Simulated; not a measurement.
## Na3TeF (model cell, started as antiperovskite): heat capacity C_V against temperature, fitted and tested on a withheld row

System: Na3TeF (model cell, started as antiperovskite), 1 Te, 1 F and 3 Na in the cell, space group Pm-3m. Cell as run: a = 4.667, b = 4.667, c = 4.667 Å, angles 90.0, 90.0, 90.0°, 5 atoms. From the study “Na3TeF (model cell, started as antiperovskite): from the cell to its phonons”.

Method: DFT PBEsol, scalar-relativistic, plane waves, PAW; PAW set soft_1. Settings shared by all rows: cutoff 420 eV, 8×8×8 k-mesh, 4×4×4 q-mesh, fixed occupations, PAW set soft 1. Without the field, the optical modes at Γ span 108 to 238 cm⁻¹. With the macroscopic field of the longitudinal modes the top of the zone-centre spectrum lies at 282 cm⁻¹, against 238 cm⁻¹ without it. Spin-orbit coupling is left out, which can matter for the heavy elements here. The starting cell was built on a prototype and not taken from a measurement, so the phase need not exist. These are harmonic frequencies at zero temperature: anharmonic shifts, linewidths and thermal expansion are left out.

Harmonic thermodynamic functions per atom, from the density of states. Interpolated from a 4×4×4 q mesh.

Results; the value marked ? is withheld:

```tsv
temperature (K)	heat capacity C_V (J/mol-atom/K)
0	0.00
50	8.29
100	16.93
200	22.34
300	?
400	24.24
500	24.49
600	24.63
700	24.71
800	24.76
900	24.80
1000	24.83
```

Q: What heat capacity C_V should the row at temperature = 300 K hold? Fit a suitable law to the other rows.

**Law.** At high temperature the harmonic heat capacity approaches 3R as C_V = 3R (1 − Θ²/20T² + b/T⁴), a parabola in 1/T², with Θ the second-moment Debye temperature. Only rows above 0.85 × 3R are used. In symbols, C_V = c0 + c1 w + c2 w², w = 10⁴/T², with heat capacity C_V in J/mol-atom/K.

**Fit.** Least squares on 8 rows gives c0 = 24.9424, c1 = -11.4918 and c2 = 4.3282.

```tsv
temperature (K)	w	computed	fit	computed − fit
200	0.25	22.34	22.340	0.000
400	0.0625	24.24	24.241	-0.001
500	0.04	24.49	24.490	0.000
600	0.027778	24.63	24.627	0.003
700	0.020408	24.71	24.710	0.000
800	0.015625	24.76	24.764	-0.004
900	0.012346	24.80	24.801	-0.001
1000	0.01	24.83	24.828	0.002
```

The intercept, 24.94, stands against 3R = 24.94 J/(mol K). From the linear term, Θ = √(−20 × 10⁴ c1 / c0) = 304 K.

**Prediction.** At temperature = 300 K, w = 0.11111, so the law predicts 23.719 J/mol-atom/K. The computed value is 23.72 J/mol-atom/K, within one unit of its last digit of the prediction. The row lies between fitted rows, so this is an interpolation. The miss is of the size of the rounding of the printed values.

Run time: 17 min on 4 threads of Arm Neoverse V1, shared host (DFPT phonons, PBEsol, Na3TeF, 5 atoms, k-mesh 8×8×8, cutoff 420 eV, q-mesh 4×4×4).

[Logs are printed without paths, hosts, clocks, repeated set-up lines and the standing remarks that a program may print on its own settings, such as how far it seeks lower states.]

[Hosts, paths, dates, database ids (printed as entryN), source tags and the programs' standing remarks are cut or masked in the printed files.]
